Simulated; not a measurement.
# 2H-GdCl2 monolayer in a perpendicular field, part 3 of 3

What dipole does a perpendicular field induce in the 2H-GdCl2 monolayer, and does the gap follow? A positive field points along +c.

Plane-wave DFT, r2SCAN-D4, built-in PAW.

So far, gap along the path (eV): 0.896 in steps 3, 4, 5, 6 and 7.

## 8. Single point, field 0.35 V/Å

input.yaml

```yaml
crystal:
  lattice:
    - [3.7425301267, 0.0, 0.0]
    - [-1.8712650633, 3.2411261641, 0.0]
    - [0.0, 0.0, 21.4970577349]
  atoms:
    - { symbol: Cl, position: [0.3333333333, 0.6666666667, 0.4186619449], spin: 0.01 }
    - { symbol: Gd, position: [0.0, 0.0, 0.5], spin: 7.3 }
    - { symbol: Cl, position: [0.3333333333, 0.6666666667, 0.5813380551], spin: 0.01 }
magnetization:
  spin_polarized: true
kpoints:
  mp_grid: { grid: [12, 12, 1] }
  band_path:
    path: [[0, 0, 0], [0.5, 0, 0], [0.33333333, 0.33333333, 0], [0, 0, 0]]
    npoints: 16
hamiltonian:
  xc: r2scan
  dispersion: d4
scf:
  occupations: { method: fermi_dirac, width: 0.05 }
  convergence: { dr2_threshold: 1.0e-10 }
efield:
  axis: 3
  dipole_correction: true
  ramp_position: 0.9132
  ramp_width: 0.1736
  amplitude: 0.35
output:
  dos: { projected: true, e_range: [-6, 5] }
  bader: true
  write_potential: true
  write_density: true
  volumetric_format: npy
  elf: true
```

Command:

```
$ dft run input.yaml --threads 4 --pin off --max-ram 6144MiB --backend cpu --events-out ev --progress --plain --runs-dir out
```

Numbers of over 12 decimals in the logs are rounded to 6 here.

The program printed:

```text
[...]
Crystal: 3 atoms, lattice volume = 260.760 Å³
Basis set: ecut = 500 eV, 6595 PW (Γ), exchange–correlation on 120×120×640 points (64 copies of the dense FFT grid, shifted against one another)
Bands: 24, of which v1, the nominal top of the filled ones, is band 16 counted from 1 (15 counted from 0)
Symmetry: 6 space group operations
[...]
k-point 18 ↓: bands = [... 12 lower, 0.3368, 0.3495, 0.3653, 0.3772, 0.4560, 0.5321, 0.5381, 1.6411, ... 4 higher]
--- Bader charges: 3 sites ---
  site symbol  charge [e]  shift [e]    m [muB]
     0     Cl     -0.7616     0.0000     0.1062
     1     Gd      1.4995     0.0001     7.7927
     2     Cl     -0.7379     0.0000     0.1010
  estimated error of the sums over rays = 2.9e-4 e
[key lines of the parts left out:]
SCF converged after 18 iterations
Magnetization: 8.0000 μB (20.0000 up, 12.0000 down)
Free energy (F): -11520.511945 eV
Fermi energy:    -0.331226 eV
Dipole field:    D = 0.072874 V/Å  (p = 0.105015 e·Å, saw-weighted, corrected)
```

It took 29 s on 4 threads of Intel Xeon Platinum 8375C at 2.90GHz (Ice Lake), shared host; peak memory 1.3 GiB; 1.9 min of CPU time.

The dipole is 0.105 e·Å, and the gap 0.896 eV.

## 9. Response, atoms held

This step: plane-wave DFT, r2SCAN-D4, built-in PAW; response to a field along the normal, atoms held.

The dipoles give the slope, and the difference of two potentials shows where the field is screened.

This step gave:

```yaml
equivalent_conductor_thickness_p_eps_0ae: 4.474 Å
distance_between_the_outer_atoms: 3.497 Å
```

The dipole of the cell by applied field:

```
applied field (V/Å)  dipole of the cell (e·Å)
             -0.200                   -0.0600
             -0.100                   -0.0300
              0.000                         0
              0.100                    0.0300
              0.200                    0.0600
              0.350                     0.105
```

The total moment stays at 8.00 μB for applied field from -0.2 to 0.35 V/Å.

Local field over the applied field, running mean. From the potentials at -0.1 and 0.1 V/Å; running mean over 2.5 Å. The local field over applied field by z:

```
z (Å)  local field over applied field
  4.5                           1.000
  5.0                           0.999
  5.5                           0.996
  6.0                           0.987
  6.5                           0.958
  7.0                           0.885
  7.5                           0.755
  8.0                           0.595
  8.5                           0.436
  9.0                           0.305
  9.5                           0.220
 10.0                           0.192
 10.5                           0.194
 11.0                           0.194
 11.5                           0.192
 12.0                           0.221
 12.5                           0.306
 13.0                           0.437
 13.5                           0.596
 14.0                           0.756
 14.5                           0.886
 15.0                           0.959
 15.5                           0.987
 16.0                           0.996
 16.5                           0.999
 17.0                           1.000
```

Electrons, planar mean, per unit field. Table of induced electron density by z:

```
z (Å)  induced electron density (e/Å³ per V/Å)
  4.5                                   1.1e-6
  5.0                                   3.6e-6
  5.5                                   1.3e-5
  6.0                                   4.7e-5
  6.5                                   1.7e-4
  7.0                                   5.7e-4
  7.5                                  0.00167
  8.0                                  0.00330
  8.5                                  0.00267
  9.0                                   8.9e-4
  9.5                                  -2.5e-4
 10.0                                  -4.4e-4
 10.5                                   2.1e-4
 11.0                                  -2.2e-4
 11.5                                   4.4e-4
 12.0                                   2.4e-4
 12.5                                  -9.0e-4
 13.0                                 -0.00269
 13.5                                 -0.00330
 14.0                                 -0.00166
 14.5                                  -5.7e-4
 15.0                                  -1.7e-4
 15.5                                  -4.6e-5
 16.0                                  -1.2e-5
 16.5                                  -3.5e-6
 17.0                                  -1.0e-6
```

By hand: between -0.1 and 0.1 V/Å the dipole changes by 0.05998 e·Å, a slope of 0.2999 e·Å²/V. A perfect conductor of thickness t has p = ε₀AEt, so t = 180.95 × 0.2999 / 12.130 = 4.47 Å (e/ε₀ = 180.95 V·Å, A in Å²).

The induced dipole is that of a conductor 4.47 Å thick.

## 10. The same run with other settings: basis.xc_grid = 3 and crystal.symmetry = {"detect": false}

This step: plane-wave DFT, r2SCAN-D4, built-in PAW.

A run with a changed input: it repeats the earlier run at 0.1 V/Å with basis.xc_grid to 3 and crystal.symmetry to detect: false.

input.yaml, the sections that differ from step 8:

```yaml
crystal:
  lattice:
    - [3.7425301267, 0.0, 0.0]
    - [-1.8712650633, 3.2411261641, 0.0]
    - [0.0, 0.0, 21.4970577349]
  atoms:
    - { symbol: Cl, position: [0.3333333333, 0.6666666667, 0.4186619449], spin: 0.01 }
    - { symbol: Gd, position: [0.0, 0.0, 0.5], spin: 7.3 }
    - { symbol: Cl, position: [0.3333333333, 0.6666666667, 0.5813380551], spin: 0.01 }
  symmetry: { detect: false }
efield:
  axis: 3
  dipole_correction: true
  ramp_position: 0.9405
  ramp_width: 0.1191
  amplitude: 0.1
output:
  write_potential: true
  write_density: true
  volumetric_format: npy
basis:
  xc_grid: 3
# magnetization, kpoints, hamiltonian, scf: as in step 8
```

The program printed:

```text
[...]
Crystal: 3 atoms, lattice volume = 260.760 Å³
Basis set: ecut = 500 eV, 6595 PW (Γ), exchange–correlation on 90×90×480 points (27 copies of the dense FFT grid, shifted against one another)
Bands: 24, of which v1, the nominal top of the filled ones, is band 16 counted from 1 (15 counted from 0)
Symmetry: 1 space group operations
k-points: 74 of 144 (time reversal used)
[...]
Starting moments: Σ|m| = 7.32 μB on 3 of 3 sites
[...]
SCF iter   1: F=—  HF=-11518.663599 eV  |F-HF|=—  |Δ(HF+E_count)|=         —  Δρ=1.53e-2 (↑8.46e-3 ↓1.53e-2)  dr2=1.01e0  dr2_τ=2.17e-2  dr2_m=2.19e-1  M=7.556 μB ∫|m|=7.606 μB  β_m=1.00  ethr=3.10e-3  p=-0.000 e·Å  D=-3.68e-9 V/Å  ΔV_dip=0.00 eV  dr2_dipole=5.06e-3  V_vac-E_F(+/−)=5.99/4.16 eV  ⟨swp⟩=8.1  Hψ=18932  notcnv=0
[...]
SCF iter  17: F=-11520.495073 eV  HF=-11520.495073 eV  |F-HF|=1.64e-10  |Δ(HF+E_count)|=  1.96e-10  Δρ=3.68e-8 (↑3.39e-8 ↓3.68e-8)  dr2=9.45e-12  dr2_τ=1.99e-13  dr2_m=1.58e-13  M=8.000 μB ∫|m|=8.067 μB  ethr=1.00e-12  p=0.030 e·Å  D=2.08e-2 V/Å  ΔV_dip=-0.45 eV  dr2_dipole=5.71e-16  V_vac-E_F(+/−)=4.84/3.46 eV  ⟨swp⟩=3.8  Hψ=10330  notcnv=0
SCF 1 converged in 17 iterations: F = -11520.495073 eV  dr2 = 9.45e-12
[...]
SCF converged after 17 iterations
Magnetization: 8.0000 μB (20.0000 up, 12.0000 down)
Absolute magnetization: 8.0652 μB (∫|ρ↑−ρ↓|, with the PAW one-centre terms)
[...]
Per-site moments (μB) at R_I (Å): [(0.011376, 1.146587), (7.300029, 1.146587), (0.010938, 1.146587)]
Free energy (F): -11520.495073 eV
[...]
Internal energy: -11520.495064 eV  (E = F + TS)
E sigma→0 (E₀):  -11520.495068 eV
Entropy (-TS):   -0.000009 eV (-0.003 meV/atom)
Fermi energy:    -0.327918 eV
Dipole field:    D = 0.020811 V/Å  (p = 0.029990 e·Å, saw-weighted, corrected)
Work function:   not extracted (applied field tilts the vacuum); planar V_es + V_field profile in the machine report
[...]
--- Band table (eV; the first three rows and the last of 148) ---
  k-point 0 ↑: bands = [... 12 lower, -6.7662, -6.7268, -5.4164, -5.4164, -5.2480, -5.0504, -5.0504, -0.7231, ... 4 higher]
  k-point 1 ↑: bands = [... 12 lower, -6.7371, -6.7348, -5.5766, -5.3967, -5.3384, -5.1050, -5.0685, -0.7921, ... 4 higher]
  k-point 2 ↑: bands = [... 12 lower, -6.7545, -6.6684, -5.9531, -5.5720, -5.3528, -5.2457, -5.1293, -1.0001, ... 4 higher]
  k-point 73 ↓: bands = [... 12 lower, 0.3525, 0.3676, 0.3769, 0.4162, 0.4815, 0.4846, 0.5900, 0.6530, ... 4 higher]
```

The job ended after 66 s (4 threads; peak memory 1.8 GiB; 4.2 min of CPU time).

This step gave:

```yaml
site_moments: 0.01138, 7.300, 0.01094 μB
dipole_along_the_normal: 0.02999 e·Å
gap_along_the_path: 0.8956 eV
gap_the_smaller_of_path_and_mesh: 0.8956 eV
```

Deep bands are left out, so band numbers here count from the lowest band kept and differ from the log's. The electronic bands at the labelled points (eV, zero at the Fermi level of the run, which the smearing sets inside the gap; # counts the bands kept):

```
  point  up #14  up #15  up #16  up #17  down #7  down #8  down #9  down #10
      Γ   -0.40    1.33    1.33    1.63     0.50     0.81     0.81      0.83
halfway   -0.92    1.84    2.17    2.42     0.59     0.73     0.74      0.75
      M   -1.14    2.69    3.11    3.68     0.68     0.70     0.70      0.74
halfway   -0.85    2.57    3.06    3.54     0.67     0.69     0.70      0.71
      K   -0.49    2.14    3.12    3.34     0.67     0.68     0.70      0.71
halfway   -0.94    1.67    2.65    2.75     0.60     0.71     0.72      0.76
      Γ   -0.40    1.33    1.33    1.63     0.50     0.81     0.81      0.83
```

```
                     quantity  this run  earlier run  difference
dipole along the normal (e·Å)   0.02999      0.02999     -5.2e-8
      gap along the path (eV)    0.8956       0.8956           0
            total moment (μB)     8.000        8.000    -8.2e-11
```

Nothing in the table moves by 0.01 in its unit (for the dipole 0.5 % and 5e-5 e·Å). The run took 17 SCF cycles against 18.

No band crosses the Fermi level on this path.

## 11. The same run with other settings

Another changed input: it repeats the earlier run at 0.1 V/Å with scf.occupations.width from 0.05 to 0.3.

Changes to input.yaml since step 10:

```diff
@@ -9,3 +9,2 @@
     - { symbol: Cl, position: [0.3333333333, 0.6666666667, 0.5813380551], spin: 0.01 }
-  symmetry: { detect: false }
 magnetization:
@@ -21,3 +20,3 @@
 scf:
-  occupations: { method: fermi_dirac, width: 0.05 }
+  occupations: { method: fermi_dirac, width: 0.3 }
   convergence: { dr2_threshold: 1.0e-10 }
@@ -33,3 +32 @@
   volumetric_format: npy
-basis:
-  xc_grid: 3
```

The program printed:

```text
band count auto-derived: 29 (N_el = 32.0; filled up to band 16; 24 by the electrons, moments and atoms)
[...]
Crystal: 3 atoms, lattice volume = 260.760 Å³
Basis set: ecut = 500 eV, 6595 PW (Γ), exchange–correlation on 120×120×640 points (64 copies of the dense FFT grid, shifted against one another)
Bands: 29, of which v1, the nominal top of the filled ones, is band 16 counted from 1 (15 counted from 0)
Symmetry: 6 space group operations
k-points: 19 of 144 (time reversal used)
[...]
Starting moments: Σ|m| = 7.32 μB on 3 of 3 sites
[...]
SCF iter  19: F=-11520.581661 eV  HF=-11520.581661 eV  |F-HF|=3.64e-12  |Δ(HF+E_count)|=  4.57e-10  Δρ=3.88e-8 (↑1.24e-8 ↓3.88e-8)  dr2=2.54e-12  dr2_τ=8.52e-14  dr2_m=1.36e-12  M=7.767 μB ∫|m|=7.839 μB  ethr=1.00e-12  p=0.030 e·Å  D=2.08e-2 V/Å  ΔV_dip=-0.45 eV  dr2_dipole=2.68e-14  V_vac-E_F(+/−)=4.95/3.57 eV  ⟨swp⟩=3.6  Hψ=3175  notcnv=0
SCF 1 converged in 19 iterations: F = -11520.581661 eV  dr2 = 2.54e-12
[...]
SCF converged after 19 iterations
[...]
Magnetization: 7.7674 μB (19.8837 up, 12.1163 down)
Absolute magnetization: 7.8380 μB (∫|ρ↑−ρ↓|, with the PAW one-centre terms)
[...]
Per-site moments (μB) at R_I (Å): [(0.00477014, 1.146587), (7.157027, 1.146587), (0.00422337, 1.146587)]
Free energy (F): -11520.581661 eV
[...]
Internal energy: -11520.300673 eV  (E = F + TS)
E sigma→0 (E₀):  -11520.441167 eV
Entropy (-TS):   -0.280988 eV (-93.663 meV/atom)
Fermi energy:    -0.438232 eV
Dipole field:    D = 0.020830 V/Å  (p = 0.030017 e·Å, saw-weighted, corrected)
Work function:   not extracted (applied field tilts the vacuum); planar V_es + V_field profile in the machine report
[...]
--- Band table (eV; the first three rows and the last of 38) ---
  k-point 0 ↑: bands = [... 12 lower, -6.2127, -6.1238, -5.3603, -5.3603, -5.1638, -4.9602, -4.9602, -0.6052, ... 9 higher]
  k-point 1 ↑: bands = [... 12 lower, -6.1907, -6.1332, -5.5080, -5.3370, -5.2304, -5.0139, -4.9937, -0.6715, ... 9 higher]
  k-point 2 ↑: bands = [... 12 lower, -6.1549, -6.1539, -5.8289, -5.4248, -5.2838, -5.1541, -5.0682, -0.8761, ... 9 higher]
  k-point 18 ↓: bands = [... 12 lower, 0.6963, 0.7474, 0.8008, 0.8027, 0.9016, 0.9685, 0.9901, 1.7139, ... 9 higher]
```

Run time: 49 s. Hardware: 4 threads; peak memory 1.3 GiB; 3.1 min of CPU time.

```
                     quantity  this run  earlier run  difference
dipole along the normal (e·Å)   0.03002      0.02999      2.7e-5
      gap along the path (eV)     1.076       0.8956        0.18
            total moment (μB)     7.767        8.000       -0.23
```

What moves beyond 0.01 in its unit (for the dipole 0.5 % and 5e-5 e·Å): gap along the path (+0.181 eV) and total moment (-0.233 μB).

The change shows in the results, which are not taken further.

## 12. Summary of results

| Quantity | Value |
| --- | --- |
| gap without field | 0.896 eV |
| ionisation energy, upper face | 4.58 eV |
| electron affinity, upper face | 3.68 eV |
| equivalent conductor thickness, atoms held | 4.47 Å |

The induced dipole equals that of a perfect conductor 4.47 Å thick, while the outer atoms lie 3.50 Å apart; an out-of-plane ε follows only once a thickness t is chosen, by 1 − 1/ε = 4.47 Å / t. The gap stays within 0.01 eV of 0.90 eV over the fields run, up to 0.35 V/Å in size. Semilocal functionals give gaps that are too small, and excitons are not included. The magnetic order is the one reached from the typed start; other orders were not compared. Spin-orbit coupling is left out, which matters for the bands of elements this heavy.

[Logs are printed without paths, hosts, clocks, repeated set-up lines and the standing remarks that a program may print on its own settings, such as how far it seeks lower states.]

[Hosts, paths, dates, database ids (printed as entryN), source tags and the programs' standing remarks are cut or masked in the printed files.]

[Maps of the electrostatic potential energy from the program leave out the sawtooth potential of an applied field or a dipole correction, so their vacuum need not be flat; planar profiles and work functions include it.]
